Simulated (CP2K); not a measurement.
Two runs for the Cl L₂,₃ edge of trichloroethylene. Run A: CP2K XAS_TDP, all-electron GAPW, PBEh(45%), aug-pc-1, TDA, ZORA, spin–orbit coupling. Run B differs in one setting.

First lines with a strength over 0.0003. A:

| atom | energy (eV) | states | strength, one atom |
| --- | --- | --- | --- |
| Cl1 (bonded to C) | 199.39 | 2 | 0.0075 |
|  | 200.64 | 1 | 0.0003 |
|  | 200.91 | 2 | 0.0051 |
|  | 202.03 | 2 | 0.0005 |
|  | 202.14 | 1 | 0.0004 |
| Cl4 (bonded to C) | 199.22 | 2 | 0.0071 |
|  | 200.73 | 2 | 0.0041 |
|  | 200.82 | 3 | 0.0010 |
|  | 202.27 | 4 | 0.0007 |
|  | 202.34 | 1 | 0.0003 |

B:

| atom | energy (eV) | states | strength, one atom |
| --- | --- | --- | --- |
| Cl1 (bonded to C) | 202.44 | 2 | 0.0077 |
|  | 203.94 | 2 | 0.0056 |
|  | 204.48 | 1 | 0.0006 |
|  | 204.60 | 1 | 0.0004 |
|  | 205.84 | 2 | 0.0007 |
| Cl4 (bonded to C) | 202.24 | 2 | 0.0073 |
|  | 203.74 | 2 | 0.0054 |
|  | 204.68 | 1 | 0.0007 |
|  | 204.74 | 1 | 0.0005 |
|  | 206.11 | 2 | 0.0009 |

Question: Which was it: the functional, the basis, GW2X switched on?

The functional (functional from PBEh(45%) to PBEh(60%); the lines alone don't name the new value). A functional moves all lines by electronvolts and changes their spacings and strengths. The lowest line over the strength cut lies at 202.24 eV, against 199.22 eV (PBEh(45%), aug-pc-1).

What the underlying runs cost (CP2K, core-level spectrum, C2HCl3, 6 atoms, basis aug-pc-1), all on 2 threads of Arm Neoverse V1, shared host:

| level | wall time |
| --- | --- |
| PBEh(45%), all-electron | 59 s |
| PBEh(60%), all-electron | 61 s |

[Hosts, paths, dates, database ids (printed as entryN), source tags and the programs' standing remarks are cut or masked in the printed files.]
